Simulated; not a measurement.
# Simulated STM of 1T-CdBrI, 3 layers, AB, part 4 of 4

Wanted: filled- and empty-state images of 1T-CdBrI, 3 layers, AB.

Plane-wave DFT, PBE-D4, built-in PAW (the session's first sound run).

So far, decay constant at -1.5 V (Å⁻¹): step 3 (images and spectra, PBE D4) 1.42; step 4 (another functional: hamiltonian.xc = "r2scan") 1.40; step 5 (another functional: hamiltonian.xc = "lda") 1.53.

## (7) A changed input: scf.n_extra_bands = 32

Level of this step: plane-wave DFT, PBE-D4, built-in PAW; Tersoff-Hamann images.

Another changed input: it repeats the earlier run that gave the images with scf.n_extra_bands from 16 to 32; its output block differs too.

Input file input.yaml:

```yaml
crystal:
  lattice:
    - [4.1277415841, 0.0, 0.0]
    - [-2.063870792, 3.5747290721, 0.0]
    - [0.0, 0.0, 34.141056858]
  atoms:
    - { symbol: I, position: [0.6666666667, 0.3333333333, 0.2489671024] }
    - { symbol: Cd, position: [0.0, 0.0, 0.3010661568] }
    - { symbol: Br, position: [0.3333333333, 0.6666666667, 0.3456188679] }
    - { symbol: I, position: [0.0, 0.0, 0.4417251567] }
    - { symbol: Cd, position: [0.3333333333, 0.6666666667, 0.4937042998] }
    - { symbol: Br, position: [0.6666666667, 0.3333333333, 0.5383641766] }
    - { symbol: I, position: [0.6666666667, 0.3333333333, 0.6541580845] }
    - { symbol: Cd, position: [0.0, 0.0, 0.7062446239] }
    - { symbol: Br, position: [0.3333333333, 0.6666666667, 0.7510328976] }
kpoints:
  mp_grid: { grid: [18, 18, 1] }
hamiltonian:
  xc: pbe
  dispersion: d4
scf:
  occupations: { method: fermi_dirac, width: 0.05 }
  convergence: { dr2_threshold: 1.0e-09 }
  n_extra_bands: 32
efield:
  axis: 3
  dipole_correction: true
  ramp_position: 0.97
  ramp_width: 0.06
output:
  band_densities: [{ e_range: [-1.5, 0] }, { e_range: [0, 1.5] }]
  write_potential: true
  write_density: true
  volumetric_format: npy
```

The run is started by

```
$ dft run input.yaml --threads 4 --pin off --max-ram 12288MiB --backend cpu --events-out ev --progress --plain --runs-dir out
```

Numbers of over 12 decimals in the logs are rounded to 6 here.

The program printed:

```text
[...]
Crystal: 9 atoms, lattice volume = 503.770 Å³
Basis set: ecut = 420 eV, 9751 PW (Γ)
Bands: 98, of which v1, the nominal top of the filled ones, is band 66 counted from 1 (65 counted from 0)
Symmetry: 6 space group operations
[...]
k-points: 37 of 324 (time reversal used)
[...]
SCF iter   1: F=—  HF=-55660.615769 eV  |F-HF|=—  |Δ(HF+E_count)|=         —  Δρ=6.19e-4  dr2=1.02e-2  ethr=1.77e-3  p=-0.026 e·Å  D=-9.24e-3 V/Å  ΔV_dip=0.32 eV  dr2_dipole=5.43e-3  V_vac-E_F(+/−)=5.33/5.02 eV  ⟨swp⟩=8.8  Hψ=18426  notcnv=0  defer=508
[...]
SCF iter  10: F=-55660.615188 eV  HF=-55660.615188 eV  |F-HF|=8.00e-11  |Δ(HF+E_count)|=   1.55e-9  Δρ=2.34e-7  dr2=5.96e-10  ethr=1.00e-12  p=-0.075 e·Å  D=-2.69e-2 V/Å  ΔV_dip=0.92 eV  dr2_dipole=1.40e-12  V_vac-E_F(+/−)=5.52/4.60 eV  ⟨swp⟩=14.4  Hψ=20427  notcnv=0
SCF 1 converged in 10 iterations: F = -55660.615188 eV  dr2 = 5.96e-10
[...]
SCF converged after 10 iterations
Free energy (F): -55660.615188 eV
[...]
Internal energy: -55660.615188 eV  (E = F + TS)
E sigma→0 (E₀):  -55660.615188 eV
Fermi energy:    1.850746 eV
Dipole field:    D = -0.026947 V/Å  (p = -0.075020 e·Å, saw-weighted, corrected)
Work function:   Φ+ = 5.5180 eV   Φ− = 4.5980 eV
[...]
--- Band table (eV; the first three rows and the last of 37) ---
  k-point 0: bands = [... 62 lower, 0.5501, 0.5501, 0.8914, 0.8914, 2.7593, 3.3436, 3.6841, 4.9274, ... 28 higher]
  k-point 1: bands = [... 62 lower, 0.4264, 0.5320, 0.7617, 0.8729, 2.8728, 3.4268, 3.7612, 5.0633, ... 28 higher]
  k-point 2: bands = [... 62 lower, 0.2195, 0.4368, 0.4825, 0.8221, 3.1426, 3.6182, 3.9480, 5.3819, ... 28 higher]
  k-point 36: bands = [... 62 lower, -0.4386, -0.2066, -0.1943, 0.2153, 3.5334, 3.8206, 4.1256, 6.3252, ... 28 higher]
--- Band densities, each state counted as filled ---
  window                                       electrons  max residual (eV)  cut levels
  e_range: [-1.5, 0]                            1.450617             1.8e-6           0
  e_range: [0, 1.5]                             1.012346             4.5e-5           0
```

The job ended after 75 s (4 threads of Arm Neoverse V1, shared host; peak memory 2.5 GiB).

This step gave:

| Property | Result |
| --- | --- |
| gap on the k-mesh | 1.868 eV |
| dipole along the normal | -0.07502 e·Å |
| decay constant at -1.5 V | 1.417 Å⁻¹ |
| decay constant at +1.5 V | 1.022 Å⁻¹ |
| step between the vacuum levels | 0.9200 eV |
| ionisation energy, upper face | 6.477 eV |
| electron affinity, upper face | 4.609 eV |
| ionisation energy, lower face | 5.557 eV |

Tip height over the top atom over a1 and a2. Constant current at the density 3.718e-06 e/Å^3, sample bias -1.5 V.

Ten even steps from '0' (2.77 Å) to '9' (3.16 Å), each cell a mean:
```
001234456677777777766554322100
112345567778888888776654332110
223456678888999888877654322111
344567788999999998877654322222
455678889999999998877654322223
556788999999999998876554322234
567889999999999988776543322344
677889999999999988765443223345
678899999999999887654432223455
678899999999988776543322223456
778889999999887765433211223456
778888898888776654321111123456
677888888877765543210001123456
667777777766554322100001123455
566666666655443211000001223445
555555555544332110000011223344
444444444333222111111112223334
333333333322222222222222222333
222222222223333333333333222222
111111223333444444444433322211
000112233445555555555444322110
000122344556666666665544322100
```
Columns: a1 from 0 to 0.967; rows upwards: a2 from 0 to 0.967.

Tip height over the top atom over a1 and a2. Constant current at the density 1.814e-06 e/Å^3, sample bias +1.5 V.

Values in Å, 12 rows by 16 columns, each cell a mean:
```
2.89 2.91 2.94 2.97 3.00 3.03 3.05 3.06 3.06 3.04 3.02 2.99 2.96 2.93 2.90 2.89
2.92 2.95 2.99 3.02 3.05 3.08 3.09 3.09 3.08 3.06 3.03 3.00 2.96 2.93 2.91 2.90
2.96 3.00 3.04 3.07 3.10 3.11 3.12 3.11 3.10 3.07 3.03 2.99 2.96 2.93 2.92 2.93
3.00 3.03 3.07 3.10 3.12 3.13 3.13 3.12 3.09 3.06 3.02 2.98 2.95 2.94 2.94 2.96
3.03 3.06 3.09 3.11 3.13 3.13 3.12 3.10 3.07 3.03 3.00 2.97 2.95 2.94 2.96 2.99
3.04 3.07 3.09 3.11 3.11 3.11 3.09 3.07 3.04 3.00 2.97 2.95 2.94 2.95 2.97 3.00
3.03 3.05 3.07 3.08 3.07 3.06 3.05 3.02 2.99 2.97 2.95 2.94 2.94 2.95 2.98 3.00
3.01 3.02 3.03 3.03 3.03 3.02 3.00 2.98 2.96 2.94 2.93 2.93 2.94 2.95 2.97 2.99
2.97 2.98 2.98 2.98 2.97 2.97 2.96 2.95 2.94 2.94 2.93 2.94 2.94 2.95 2.96 2.97
2.94 2.93 2.94 2.94 2.94 2.94 2.94 2.95 2.95 2.95 2.95 2.95 2.94 2.94 2.94 2.94
2.90 2.90 2.91 2.92 2.93 2.95 2.96 2.97 2.98 2.98 2.97 2.96 2.95 2.93 2.92 2.91
2.88 2.89 2.91 2.93 2.96 2.98 3.00 3.01 3.02 3.01 3.00 2.98 2.95 2.93 2.90 2.89
```
Columns: a1 from 0 to 0.967; rows upwards: a2 from 0 to 0.967.

```
                                    quantity  this run  earlier run  difference
          ionisation energy, upper face (eV)     6.477        6.477      4.0e-5
          electron affinity, upper face (eV)     4.609        4.609      4.4e-5
               dipole along the normal (e·Å)  -0.07502     -0.07502     -3.7e-6
                      gap on the k-mesh (eV)     1.868        1.868     -4.0e-6
              decay constant at -1.5 V (Å⁻¹)     1.417        1.417     -1.5e-6
corrugation at -1.5 V, setpoint from 3 Å (Å)    0.3928       0.3928     -5.6e-7
              decay constant at +1.5 V (Å⁻¹)     1.022        1.022      2.0e-5
corrugation at +1.5 V, setpoint from 3 Å (Å)    0.2526       0.2526     -5.5e-6
```

Nothing in the table moves by 0.01 in its unit (for the dipole 0.5 % and 5e-5 e·Å).

## (8) What came out

| Quantity | Value |
| --- | --- |
| ionisation energy, upper face | 6.48 eV |
| filled states, sample bias -1.5 V, setpoint the mean density at 3 Å | corrugation 0.39 Å, highest over Br |
| filled states, sample bias -1.5 V, setpoint the mean density at 5 Å | corrugation 0.11 Å, highest over Br |
| filled states, sample bias -2.5 V, setpoint the mean density at 3 Å | corrugation 0.69 Å, highest over Br |
| filled states, sample bias -2.5 V, setpoint the mean density at 5 Å | corrugation 0.25 Å, highest over Br |
| empty states, sample bias +1 V, setpoint the mean density at 3 Å | corrugation 0.23 Å, highest over Br |
| empty states, sample bias +1 V, setpoint the mean density at 5 Å | corrugation 0.042 Å, highest over Br |
| empty states, sample bias +1.5 V, setpoint the mean density at 3 Å | corrugation 0.25 Å, highest over Br |
| empty states, sample bias +1.5 V, setpoint the mean density at 5 Å | corrugation 0.055 Å, highest over Br |
| empty states, sample bias +2.5 V, setpoint the mean density at 3 Å | corrugation 0.29 Å, highest over Br |
| empty states, sample bias +2.5 V, setpoint the mean density at 5 Å | corrugation 0.076 Å, highest over Br |

The bright spots lie over Br in the filled states and over Br in the empty states, with corrugations from 0.042 to 0.69 Å. Atoms moved by up to 2.1 Å in the relaxation, so the end structure is to be read from its coordinates and not from the name. Between 3 and 5 Å the density falls as exp(−2κz) with κ from 0.99 to 2.15 Å⁻¹, so the current drops by a factor of 7.3 to 74 per ångström. Biases count from the Fermi level of the run, which lies in the gap, so windows that don't reach a band edge give no image. The Tersoff-Hamann model takes an s-wave tip and leaves out forces between tip and sample. Spin-orbit coupling is left out, which matters for the bands of elements this heavy.

[Logs are printed without paths, hosts, clocks, repeated set-up lines and the standing remarks that a program may print on its own settings, such as how far it seeks lower states.]

[Hosts, paths, dates, database ids (printed as entryN), source tags and the programs' standing remarks are cut or masked in the printed files.]
